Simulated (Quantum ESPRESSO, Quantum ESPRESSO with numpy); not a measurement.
# Sc2AsP (invented, CuAu-ordered zincblende type): Seebeck coefficient, 600 K against p-type doping, fitted and tested on a withheld row

System: Sc2AsP (invented, CuAu-ordered zincblende type), 1 P, 1 As and 2 Sc in the cell, space group P-4m2. Cell as run: a = 4.219, b = 4.219, c = 5.929 Å, angles 90.0, 90.0, 90.0°, 4 atoms. From the study “Carriers in Sc2AsP (invented, CuAu-ordered zincblende type)”.

Method: DFT PBEsol, scalar-relativistic, plane waves, GBRV ultrasoft pseudopotentials (Quantum ESPRESSO 7.5). Settings shared by all rows: cutoff 40 Ry. At 300 K and 1e18 cm⁻³ the electrons give a Lorenz number of 2.28e-8 V²/K², against 1.86e-8 for one parabolic band: non-parabolic or further bands raise it, and so does an edge that the interpolation resolves poorly, so the value is rough. Semilocal functionals usually give gaps that are too small, and light masses that are too light along with them. Spin–orbit coupling is left out, which can shift and split bands of the heavier elements. The structure was built on a prototype and is not known to exist; its stability against other structures was not tested.

Mean of the diagonal.

The table, with one value held back:

```csv
p-type doping (cm⁻³),"Seebeck coefficient, 600 K (μV/K)"
1.000e17,1064.2
1.000e18,868.2
3.000e18,773.5
1.000e19,?
3.000e19,575.2
1.000e20,471.6
3.000e20,377.5
1.000e21,275.6
```

**Question.** What Seebeck coefficient, 600 K should the row at p-type doping = 1.000e19 cm⁻³ hold? Fit a suitable law to the other rows.

**Law.** For a non-degenerate semiconductor the Seebeck coefficient moves by (k/e) ln 10 = 198 μV/K for each decade of carriers, a straight line in log10 n. Only rows with |S| over 200 μV/K (a picked bound, near the onset of degeneracy) and past any maximum of |S| are used. In symbols, S = c0 + c1 log10 n, with Seebeck coefficient, 600 K in μV/K.

**Fit.** Least squares on 7 rows: the means are 19.2044 for log10 n and 629.4 for the value; the sums about the means are Sxx = 12.39 and Sxy = -2447.07. So c1 = Sxy/Sxx = -197.503 and c0 = 629.4 − c1 × 19.2044 = 4422.34.

| p-type doping (cm⁻³) | log10 n | computed | fit | computed − fit |
| --- | --- | --- | --- | --- |
| 1.000e17 | 17 | 1064.2 | 1064.79 | -0.59 |
| 1.000e18 | 18 | 868.2 | 867.29 | 0.91 |
| 3.000e18 | 18.477 | 773.5 | 773.08 | 0.42 |
| 3.000e19 | 19.477 | 575.2 | 575.57 | -0.37 |
| 1.000e20 | 20 | 471.6 | 472.28 | -0.68 |
| 3.000e20 | 20.477 | 377.5 | 378.07 | -0.57 |
| 1.000e21 | 21 | 275.6 | 274.78 | 0.82 |

The slope is -198 μV/K a decade, 100 % of the non-degenerate 198.

**Prediction.** At p-type doping = 1.000e19 cm⁻³, log10 n = 19, so the law predicts 669.78 μV/K. The computed value is 669.8 μV/K, within one unit of its last digit of the prediction. The row lies between fitted rows, so this is an interpolation. The miss is of the size of the rounding of the printed values.

Measured cost of this study's runs, whether or not they are used above (Quantum ESPRESSO's pw.x, PBEsol, Sc2AsP, 4 atoms, cutoff 40 Ry), all on 4 MPI ranks of Arm Neoverse V2, shared host:

| run | k-mesh | dense mesh | runs | wall time |
| --- | --- | --- | --- | --- |
| SCF | 4×4×4 | – | 1 | 15 s |
| cell relaxation | 6×6×4 | – | 1 | 5.3 min |
| SCF | 6×6×4 | – | 1 | 19 s |
| states at fixed density | 14×14×10 | 14×14×10 | 1 | 66 s |
| bands at fixed density | – | – | 2 | 23 to 69 s each |

Each time is that of one step. Some steps read the files of earlier runs, which need not all be listed here.

[Launcher and loader lines and one remark on files are left out of these logs.]

[Logs are printed without paths, hosts, clocks, repeated set-up lines and the standing remarks that a program may print on its own settings, such as how far it seeks lower states.]

[Hosts, paths, dates, database ids (printed as entryN), source tags and the programs' standing remarks are cut or masked in the printed files.]
